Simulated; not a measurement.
## I(V) of Co(0001) / 3 layers graphene / Co(0001)

How much leaks through the barrier in Co(0001) / 3 layers graphene / Co(0001)?

Method: plane-wave DFT, PBE+D3(BJ), PAW files, collinear spin; relaxation of a short slab with its lowest layers held; PAW set soft_1, in the first sound run; inputs show where later runs differ.

## Step 1: The starting structure

The cell holds 14 atoms: 8 Co and 6 C. Cell: a = 2.505 Å, b = 2.505 Å, c = 38.168 Å, α = 90.0°, β = 90.0°, γ = 120.0°. It derives from C and Co. Vacuum lies along c.

## Step 2: Relaxation of a short slab

The distances at the junction aren't known in advance. A short slab of four layers a side finds them cheaply; its lowest layers are held. D3(BJ) dispersion is added in case the barrier binds weakly; it also acts between the metal's atoms, where it tends to overbind.

input.yaml

```yaml
crystal:
  lattice:
    - [2.5054, 0.0, 0.0]
    - [-1.2527, 2.1697400466, 0.0]
    - [0.0, 0.0, 38.1679]
  atoms:
    - { symbol: Co, position: [0.3333333333, 0.6666666667, 0.1572001603], spin: 2.0 }
    - { symbol: Co, position: [0.0, 0.0, 0.210770045], spin: 2.0 }
    - { symbol: Co, position: [0.3333333333, 0.6666666667, 0.2643399296], spin: 2.0 }
    - { symbol: Co, position: [0.0, 0.0, 0.3179098143], spin: 2.0 }
    - { symbol: C, position: [0.0, 0.0, 0.3729298704] }
    - { symbol: C, position: [0.3333333333, 0.6666666667, 0.3729298704] }
    - { symbol: C, position: [0.0, 0.0, 0.4606999599] }
    - { symbol: C, position: [0.6666666667, 0.3333333333, 0.4606999599] }
    - { symbol: C, position: [0.0, 0.0, 0.5484700494] }
    - { symbol: C, position: [0.3333333333, 0.6666666667, 0.5484700494] }
    - { symbol: Co, position: [0.0, 0.0, 0.6034901056], spin: 2.0 }
    - { symbol: Co, position: [0.3333333333, 0.6666666667, 0.6570599902], spin: 2.0 }
    - { symbol: Co, position: [0.0, 0.0, 0.7106298748], spin: 2.0 }
    - { symbol: Co, position: [0.3333333333, 0.6666666667, 0.7641997595], spin: 2.0 }
magnetization:
  spin_polarized: true
kpoints:
  mp_grid: { grid: [12, 12, 1] }
hamiltonian:
  xc: pbe
  dispersion: d3bj
  pseudopotentials: { kind: paw, paw: { folder: soft_1 } }
scf:
  occupations: { method: fermi_dirac, width: 0.1 }
relax:
  f_tol: 0.03
  max_steps: 80
  constraints: [{ sites: [0, 1] }]
output:
  write_potential: true
  write_density: true
  volumetric_format: npy
```

Started as:

```
$ dft run input.yaml --threads 4 --pin off --max-ram 15360MiB --backend cpu --events-out ev --progress --plain --runs-dir out
```

Numbers of over 12 decimals in the logs are rounded to 6 here.

The program printed:

```text
Warning: crystal.symmetry: narrowed to the stabiliser of the relax constraints — unitary ops 12 → 6; lowered at sites 0, 1, 12, 13 (the operations that carried what is held of a site onto what its image site leaves free; the constrained walk keeps no symmetry that its constraints do not admit)
Engine: dft, aarch64-unknown-linux-gnu
Pseudopotentials: kind: paw
Pseudopotential: Co, paw, valence charge 17, recommended cutoff 420 eV (normal), soft_1/Co.paw
Pseudopotential: C, paw, valence charge 4, recommended cutoff 420 eV (normal), soft_1/C.paw
Functional definition: PBE
  parameter kappa = 0.804
  parameter beta = 0.066725
  exchange = pbe_x(kappa = kappa, mu = beta*pi^2/3)
  correlation = pbe_c(beta = beta)
Crystal: 14 atoms, lattice volume = 207.483 Å³
Basis set: ecut = 420 eV, 4033 PW (Γ), exchange–correlation on 36×36×512 points (8 copies of the dense FFT grid, shifted against one another)
Bands: 106, of which v1, the nominal top of the filled ones, is band 80 counted from 1 (79 counted from 0)
Symmetry: 6 space group operations
k-points: 19 of 144 (time reversal used)
Non-local potential: Co, projectors of the file, l = 0: 3, l = 1: 2, l = 2: 3, l = 3: 1
Non-local potential: C, projectors of the file, l = 0: 2, l = 1: 2, l = 2: 1
PAW form: soft (Blöchl's): semilocal exchange-correlation on the pseudo side does not see the compensation charge
PAW one-centre angular grid: Co, 590 points (default); XC on 64 Gauss nodes
PAW one-centre angular grid: C, 110 points (default); XC on 64 Gauss nodes
Starting moments: Σ|m| = 16 μB on 8 of 14 sites
Initial wavefunctions: pseudopotential atomic-orbital guess
Functional: x = pbe(κ = 0.804, μ = 0.219515), c = pbe(β = 0.066725)
SCF iter   1: F=—  HF=-42514.317418 eV  |F-HF|=—  |Δ(HF+E_count)|=         —  Δρ=4.83e-2 (↑3.32e-2 ↓4.83e-2)  dr2=1.44e1  dr2_m=4.77e-1  M=14.656 μB ∫|m|=15.354 μB  β_m=0.30  ethr=3.10e-3  ⟨swp⟩=7.0  Hψ=16707  notcnv=0  defer=129
Mixer restart at iter 1: flushing history
preconditioner: auto → LDOS  [metal: Δε(μ)=0.073 eV  Ē_g=9.068 eV  σ=0.100 eV  W_gap=0.18  n_scr=30 (ndim 8)  ℏωp=25.3 eV  f_vac=0.308  D(μ)=7.85/eV (n_scr^D=30)]
spin=Collinear: LDOS preconditioning applied to the charge; magnetization (m = ρ↑ − ρ↓) channel mixes plain (no charge-response kernel on spin).
SCF iter   2: F=—  HF=-42511.468310 eV  |F-HF|=—  |Δ(HF+E_count)|=    2.85e0  Δρ=2.79e-2 (↑2.79e-2 ↓2.23e-2)  dr2=3.86e0  dr2_m=2.81e-1  M=14.487 μB ∫|m|=15.370 μB  β_m=0.38  ethr=3.10e-3  ⟨swp⟩=2.7  Hψ=7107  notcnv=0  defer=336
SCF iter   3: F=—  HF=-42513.720095 eV  |F-HF|=—  |Δ(HF+E_count)|=    2.25e0  Δρ=1.12e-2 (↑1.12e-2 ↓1.11e-2)  dr2=7.86e-1  dr2_m=7.37e-2  M=14.157 μB ∫|m|=15.291 μB  β_m=0.46  ethr=2.41e-3  ⟨swp⟩=2.7  Hψ=6585  notcnv=0  defer=341
SCF iter   4: F=—  HF=-42515.178905 eV  |F-HF|=—  |Δ(HF+E_count)|=    1.46e0  Δρ=8.54e-3 (↑5.50e-3 ↓8.54e-3)  dr2=2.34e-1  dr2_m=3.02e-2  M=13.717 μB ∫|m|=15.126 μB  β_m=0.73  ethr=4.91e-4  ⟨swp⟩=2.3  Hψ=7039  notcnv=0  defer=374
SCF iter   5: F=—  HF=-42515.607365 eV  |F-HF|=—  |Δ(HF+E_count)|=         —  Δρ=7.44e-3 (↑4.49e-3 ↓7.44e-3)  dr2=1.01e-1  dr2_m=6.10e-2  M=13.210 μB ∫|m|=14.744 μB  β_m=0.73  ethr=1.47e-4  ⟨swp⟩=2.1  Hψ=6100  notcnv=0  defer=373
SCF iter   6: F=—  HF=-42515.629162 eV  |F-HF|=—  |Δ(HF+E_count)|=   2.18e-2  Δρ=2.60e-3 (↑2.60e-3 ↓2.00e-3)  dr2=1.62e-2  dr2_m=6.47e-3  M=13.132 μB ∫|m|=14.696 μB  β_m=0.81  ethr=6.33e-5  ⟨swp⟩=2.2  Hψ=6591  notcnv=0  defer=370
SCF iter   7: F=—  HF=-42515.638728 eV  |F-HF|=—  |Δ(HF+E_count)|=   9.57e-3  Δρ=2.93e-3 (↑2.93e-3 ↓2.59e-3)  dr2=6.07e-2  dr2_m=1.49e-3  M=13.109 μB ∫|m|=14.669 μB  β_m=0.81  ethr=1.01e-5  ⟨swp⟩=2.8  Hψ=8362  notcnv=0  defer=367
SCF iter   8: F=—  HF=-42515.627120 eV  |F-HF|=—  |Δ(HF+E_count)|=   1.16e-2  Δρ=5.22e-4 (↑4.47e-4 ↓5.22e-4)  dr2=2.12e-3  dr2_m=9.13e-5  M=13.102 μB ∫|m|=14.669 μB  β_m=0.65  ethr=1.01e-5  ⟨swp⟩=2.5  Hψ=7749  notcnv=0  defer=373
SCF iter   9: F=—  HF=-42515.626710 eV  |F-HF|=—  |Δ(HF+E_count)|=   4.10e-4  Δρ=1.59e-4 (↑1.59e-4 ↓1.52e-4)  dr2=1.13e-4  dr2_m=6.46e-6  M=13.100 μB ∫|m|=14.667 μB  β_m=0.58  ethr=1.32e-6  ⟨swp⟩=2.9  Hψ=6616  notcnv=0  defer=374
SCF iter  10: F=—  HF=-42515.626692 eV  |F-HF|=—  |Δ(HF+E_count)|=   1.81e-5  Δρ=9.56e-5 (↑5.11e-5 ↓9.56e-5)  dr2=2.92e-5  dr2_m=5.41e-6  M=13.099 μB ∫|m|=14.666 μB  β_m=0.57  ethr=7.07e-8  ⟨swp⟩=2.7  Hψ=6564  notcnv=0  defer=374
SCF iter  11: F=—  HF=-42515.626696 eV  |F-HF|=—  |Δ(HF+E_count)|=   4.23e-6  Δρ=4.53e-5 (↑2.27e-5 ↓4.53e-5)  dr2=1.33e-5  dr2_m=1.49e-6  M=13.098 μB ∫|m|=14.666 μB  β_m=0.77  ethr=1.82e-8  ⟨swp⟩=2.1  Hψ=5413  notcnv=0  defer=374
SCF iter  12: F=-42515.626678 eV  HF=-42515.626699 eV  |F-HF|=2.09e-5  |Δ(HF+E_count)|=   3.27e-6  Δρ=4.89e-5 (↑3.50e-5 ↓4.89e-5)  dr2=2.13e-5  dr2_m=3.36e-7  M=13.098 μB ∫|m|=14.666 μB  ethr=8.34e-9  ⟨swp⟩=9.9  Hψ=32898  notcnv=0
SCF 1 converged in 12 iterations: F = -42515.626678 eV  dr2 = 2.13e-5
  greatest PAW one-centre occupation: 1.001 electrons in one spin orbital (limit 2), on the Co atom at site 3 (counted from 0), in its partial waves of l = 1
relax step   1: F+E_penalty+E_count = -42515.62667837 eV  Δ(F+E_penalty+E_count) = +0.000e0 eV  max|allowed force component| = 6.901e-1 eV/Å  Δτ_max = 0.0000 Å  (12 SCF iters, dr2 threshold 2.25e-5 eV, accepted)
Initial density: handed on by an earlier stage of this run
Starting moments: Σ|m| = 16 μB on 8 of 14 sites; this step starts from the density that it was given
Initial wavefunctions: those handed on with the density
iter 1 solved again at ethr=2.18e-4 eV; its pass at ethr=3.10e-3 eV (dr2=3.49e-1 eV) is discarded
SCF iter   1: F=—  HF=-42515.771231 eV  |F-HF|=—  |Δ(HF+E_count)|=         —  Δρ=5.79e-3 (↑5.71e-3 ↓5.79e-3)  dr2=3.48e-1  dr2_m=1.57e-2  M=13.030 μB ∫|m|=14.577 μB  β_m=0.30  ethr=2.18e-4  ⟨swp⟩=1.1  Hψ=15866  notcnv=0  defer=337
preconditioner: auto → LDOS  [metal: Δε(μ)=0.030 eV  Ē_g=8.918 eV  σ=0.100 eV  W_gap=0.07  n_scr=30 (ndim 8)  ℏωp=25.3 eV  f_vac=0.350  D(μ)=7.99/eV (n_scr^D=32)]
spin=Collinear: LDOS preconditioning applied to the charge; magnetization (m = ρ↑ − ρ↓) channel mixes plain (no charge-response kernel on spin).
SCF iter   2: F=—  HF=-42515.733069 eV  |F-HF|=—  |Δ(HF+E_count)|=   3.82e-2  Δρ=3.66e-3 (↑3.42e-3 ↓3.66e-3)  dr2=8.57e-2  dr2_m=6.08e-3  M=13.028 μB ∫|m|=14.578 μB  β_m=0.41  ethr=2.18e-4  ⟨swp⟩=2.0  Hψ=6126  notcnv=0  defer=356
SCF iter   3: F=—  HF=-42515.731834 eV  |F-HF|=—  |Δ(HF+E_count)|=   1.24e-3  Δρ=1.59e-3 (↑1.59e-3 ↓1.28e-3)  dr2=6.93e-3  dr2_m=1.39e-3  M=13.022 μB ∫|m|=14.575 μB  β_m=0.42  ethr=5.36e-5  ⟨swp⟩=2.0  Hψ=5635  notcnv=0  defer=360
[...]
SCF iter   3: F=—  HF=-42515.774884 eV  |F-HF|=—  |Δ(HF+E_count)|=   1.95e-3  Δρ=9.07e-4 (↑9.07e-4 ↓7.45e-4)  dr2=4.12e-3  dr2_m=4.63e-4  M=12.934 μB ∫|m|=14.458 μB  β_m=0.47  ethr=2.76e-5  ⟨swp⟩=2.0  Hψ=5048  notcnv=0  defer=346
SCF iter   4: F=—  HF=-42515.775238 eV  |F-HF|=—  |Δ(HF+E_count)|=   3.54e-4  Δρ=4.23e-4 (↑4.23e-4 ↓4.11e-4)  dr2=3.21e-4  dr2_m=1.93e-4  M=12.935 μB ∫|m|=14.459 μB  β_m=0.52  ethr=2.57e-6  ⟨swp⟩=2.0  Hψ=5660  notcnv=0  defer=344
SCF iter   5: F=—  HF=-42515.775387 eV  |F-HF|=—  |Δ(HF+E_count)|=   1.49e-4  Δρ=2.28e-4 (↑2.28e-4 ↓1.90e-4)  dr2=1.83e-4  dr2_m=3.58e-5  M=12.935 μB ∫|m|=14.459 μB  β_m=0.53  ethr=2.00e-7  ⟨swp⟩=2.9  Hψ=7627  notcnv=0  defer=342
SCF iter   6: F=—  HF=-42515.775396 eV  |F-HF|=—  |Δ(HF+E_count)|=   8.62e-6  Δρ=4.39e-5 (↑4.39e-5 ↓4.23e-5)  dr2=1.17e-5  dr2_m=1.75e-6  M=12.935 μB ∫|m|=14.459 μB  β_m=0.51  ethr=1.15e-7  ⟨swp⟩=2.3  Hψ=6068  notcnv=0  defer=342
SCF iter   7: F=—  HF=-42515.775397 eV  |F-HF|=—  |Δ(HF+E_count)|=   1.39e-6  Δρ=2.71e-5 (↑2.71e-5 ↓1.45e-5)  dr2=1.74e-6  dr2_m=3.82e-7  M=12.935 μB ∫|m|=14.459 μB  β_m=0.54  ethr=7.29e-9  ⟨swp⟩=2.6  Hψ=6337  notcnv=0  defer=342
SCF iter   8: F=—  HF=-42515.775398 eV  |F-HF|=—  |Δ(HF+E_count)|=   6.40e-7  Δρ=9.86e-6 (↑8.71e-6 ↓9.86e-6)  dr2=3.02e-7  dr2_m=7.30e-8  M=12.935 μB ∫|m|=14.459 μB  β_m=0.56  ethr=1.09e-9  ⟨swp⟩=2.8  Hψ=6794  notcnv=0  defer=342
SCF iter   9: F=—  HF=-42515.775398 eV  |F-HF|=—  |Δ(HF+E_count)|=   1.40e-7  Δρ=4.64e-6 (↑4.64e-6 ↓2.69e-6)  dr2=1.04e-7  dr2_m=7.56e-9  M=12.935 μB ∫|m|=14.459 μB  β_m=0.50  ethr=1.89e-10  ⟨swp⟩=2.9  Hψ=7079  notcnv=0  defer=342
SCF iter  10: F=—  HF=-42515.775398 eV  |F-HF|=—  |Δ(HF+E_count)|=   1.02e-8  Δρ=1.90e-6 (↑8.32e-7 ↓1.90e-6)  dr2=1.28e-8  dr2_m=1.72e-9  M=12.935 μB ∫|m|=14.459 μB  β_m=0.53  ethr=6.51e-11  ⟨swp⟩=2.1  Hψ=5717  notcnv=0  defer=342
SCF iter  11: F=-42515.775398 eV  HF=-42515.775398 eV  |F-HF|=6.24e-9  |Δ(HF+E_count)|=   4.99e-9  Δρ=7.80e-7 (↑7.34e-7 ↓7.80e-7)  dr2=9.20e-9  dr2_m=3.16e-10  M=12.935 μB ∫|m|=14.459 μB  ethr=8.01e-12  ⟨swp⟩=6.9  Hψ=26479  notcnv=0
SCF 7 converged in 11 iterations: F = -42515.775398 eV  dr2 = 9.20e-9
relax step   7: F+E_penalty+E_count = -42515.77539779 eV  Δ(F+E_penalty+E_count) = -4.313e-4 eV  max|allowed force component| = 1.199e-2 eV/Å  Δτ_max = 0.0514 Å  (11 SCF iters, accepted)
NSCF: frozen V_eff on 19 k-points
the band table was solved once a step of the walk had ended and its energy, with any forces and stress, was formed, with the checks that follow a solve (21154 applications of the Hamiltonian). They found nothing against the state; the energy, forces and stress were not computed again (output.eigenvalues in the input reference)
WARN: The output density's exchange-correlation potential varies sharply where the density is thin. Do not read a vacuum level from v_tot or v_xc, or from such a field of the output density. On a cell that repeats whose density bears no net charge and no dipole along the vacuum's axis use v_es (v_loc + v_h of the components); under efield.dipole_correction with no amplitude use v_es + v_field, which holds any externa [...]
an SCF from antiferromagnetic starting moments (-2.00, -2.00, -2.00, -2.00, 0.00, 0.00, 0.00, 0.00, 0.00, 0.00, 2.00, 2.00, 2.00, 2.00 Bohr magnetons, atom by atom) was not made, so that it is not known whether that order lies lower: the deck asks for what bars it, or types moments that do (magnetization.spin_polarized, in the input reference, names some of the keys), or the run goes by scf.lower_state_search: light, the default, which as a rule tries one only behind a close that has lost an order of both signs, or on which an open d or half-filled 4f shell of a PAW file has lost a moment that was set nearer to Hund's than to what is left; [rest of the remark cut]
SCF converged after 11 iterations
Magnetization: 12.9345 μB (86.4673 up, 73.5327 down)
Absolute magnetization: 14.4733 μB (∫|ρ↑−ρ↓|, with the PAW one-centre terms)
Spin contamination: 0.2985 ħ² per cell (⟨S²⟩ above its minimum at these occupations)
Per-site moments (μB) at R_I (Å): [(1.801685, 1.033141), (1.739118, 1.018951), (1.674505, 0.994526), (1.526968, 0.863824), (-0.032924, 0.596734), (0.031507, 0.596734), (-0.0010472, 0.596679), (0.000266017, 0.596679), (-0.032804, 0.596730), (0.031565, 0.596730), (1.534030, 0.864145), (1.683924, 0.993544), (1.728203, 0.997348), (1.773557, 0.997348)]
Free energy (F): -42515.775398 eV
Harris-Foulkes:  -42515.775398 eV  (|F-HF|=6.24e-9)
Internal energy: -42515.521862 eV  (E = F + TS)
E sigma→0 (E₀):  -42515.648630 eV
Entropy (-TS):   -0.253536 eV (-18.110 meV/atom)
Fermi energy:    8.266342 eV
--- Per-component energies (eV) ---
  E_band       = -3413.814218
  E_kinetic    = 2862.663721
  E_local      = -270361.550363  (includes V_loc(G=0)·N_el)
  E_nonlocal   = 3621.831946
  E_hartree    = 133123.355664
  E_xc         = -1016.783821
  E_vxc        = -1293.027901  (∫ρ·V_xc dr)
  E_paw        = -13178.218724  (= ΣΔE_a)
  E_vpaw       = -4490.458291  (= ΣTr[D̂ρ^β])
  E_aug_tail   = -0.000066  (compensation charges beyond the density's cutoff)
  E_ewald      = 102436.899515
  E_disp       = -3.719734  (pairwise vdW)
  E_smearing   = -0.253536  (= −TS)
  E_closure    = 0.000000  (closes the sum)
  Σ components = -42515.775398   (vs F -42515.775398, Δ=0.00e0)
--- Forces (eV/Å), atoms counted from 1 ---
  atom   1  Co     0.00000000     0.00000000     0.57440907
  atom   2  Co    -0.00000000     0.00000000    -0.56960605
  atom   3  Co     0.00000000    -0.00000000     0.00504998
  atom   4  Co     0.00000000    -0.00000000     0.00581869
  atom   5  C      0.00000000    -0.00000000    -0.01198735
  atom   6  C      0.00000000     0.00000000    -0.00510221
  atom   7  C      0.00000000     0.00000000     0.00333314
  atom   8  C      0.00000000    -0.00000000    -0.00139523
  atom   9  C      0.00000000    -0.00000000     0.00026883
  atom  10  C     -0.00000000     0.00000000     0.00787009
  atom  11  Co     0.00000000    -0.00000000    -0.00201490
  atom  12  Co     0.00000000     0.00000000    -0.00188796
  atom  13  Co     0.00000000     0.00000000    -0.00310262
  atom  14  Co     0.00000000     0.00000000    -0.00169102
  max |Σ_I F_I| component: 3.75e-5 eV/Å
--- Band table (eV; the first three rows and the last of 38) ---
  k-point 0 ↑: bands = [... 76 lower, 6.4123, 6.4123, 6.8069, 6.8069, 6.8266, 6.8266, 7.1766, 7.1766, ... 22 higher]
  k-point 1 ↑: bands = [... 76 lower, 6.3691, 6.3774, 6.6929, 6.7364, 6.7855, 6.8031, 6.9686, 6.9900, ... 22 higher]
  k-point 2 ↑: bands = [... 76 lower, 6.4136, 6.4238, 6.4589, 6.5098, 6.7604, 6.7674, 7.0459, 7.0532, ... 22 higher]
  k-point 18 ↓: bands = [... 76 lower, 8.8213, 8.9980, 9.0116, 9.0506, 9.1128, 9.2193, 9.2405, 9.2581, ... 22 higher]
--- Relaxed structure (7 steps of the walk, 7 accepted, 0 SCFs on fresh bases) ---
  F+E_penalty+E_count = -42515.77539779 eV   max|allowed force component| = 1.199e-2 eV/Å
  atoms:
    - { symbol: Co, position: [0.333333, 0.666667, 0.157200] }
    - { symbol: Co, position: [5.286776307661905e-18, -3.965082231150328e-17, 0.210770] }
    - { symbol: Co, position: [0.333333, 0.666667, 0.263232] }
    - { symbol: Co, position: [-2.8023154999007825e-18, -3.965082231150328e-17, 0.313768] }
    - { symbol: C, position: [-3.103216803347367e-18, -3.9650822311503284e-17, 0.368634] }
    - { symbol: C, position: [0.333333, 0.666667, 0.368116] }
    - { symbol: C, position: [-5.428057526780205e-18, -3.965082231150328e-17, 0.455214] }
    - { symbol: C, position: [0.666667, 0.333333, 0.455218] }
    - { symbol: C, position: [-7.4539058834717e-18, -3.965082231150328e-17, 0.541946] }
    - { symbol: C, position: [0.333333, 0.666667, 0.542443] }
    - { symbol: Co, position: [-7.715050680315502e-18, -3.9650822311503284e-17, 0.596833] }
    - { symbol: Co, position: [0.333333, 0.666667, 0.647291] }
    - { symbol: Co, position: [-1.5132658880186123e-17, -3.9650822311503284e-17, 0.700174] }
    - { symbol: Co, position: [0.333333, 0.666667, 0.750934] }
```

Wall time 4.2 min (4 threads of Arm Neoverse V1, shared host); peak memory 1.1 GiB; 17 min of CPU time.

Relaxation path:

```csv
step,energy less that of the first step (eV),largest force component (eV/Å)
1,0.0000,0.6901
2,-0.1065,0.3708
3,-0.1421,0.0911
4,-0.1455,0.0358
5,-0.1468,0.0224
6,-0.1483,0.0312
7,-0.1487,0.0120
```

The atoms that moved most (Å):

```csv
atom,dx,dy,dz,length
Co14,0.000,0.000,-0.506,0.506
Co13,0.000,0.000,-0.399,0.399
Co12,0.000,0.000,-0.373,0.373
Co11,0.000,0.000,-0.254,0.254
C9,0.000,0.000,-0.249,0.249
C10,0.000,0.000,-0.230,0.230
C7,0.000,0.000,-0.209,0.209
C8,0.000,0.000,-0.209,0.209
```

This step gave:

| Property | Result |
| --- | --- |
| free energy | -42515.7754 eV |
| energy at zero smearing | -42515.6486 eV |
| Fermi energy | 8.266 eV |
| magnetization | 12.93 μB |
| absolute magnetization | 14.47 μB |

The largest force component on a free atom ends at 0.012 eV/Å, under the tolerance of 0.03, after 7 steps.

(Part 1 of 3 ends here.)

[Logs are printed without paths, hosts, clocks, repeated set-up lines and the standing remarks that a program may print on its own settings, such as how far it seeks lower states.]

[Hosts, paths, dates, database ids (printed as entryN), source tags and the programs' standing remarks are cut or masked in the printed files.]
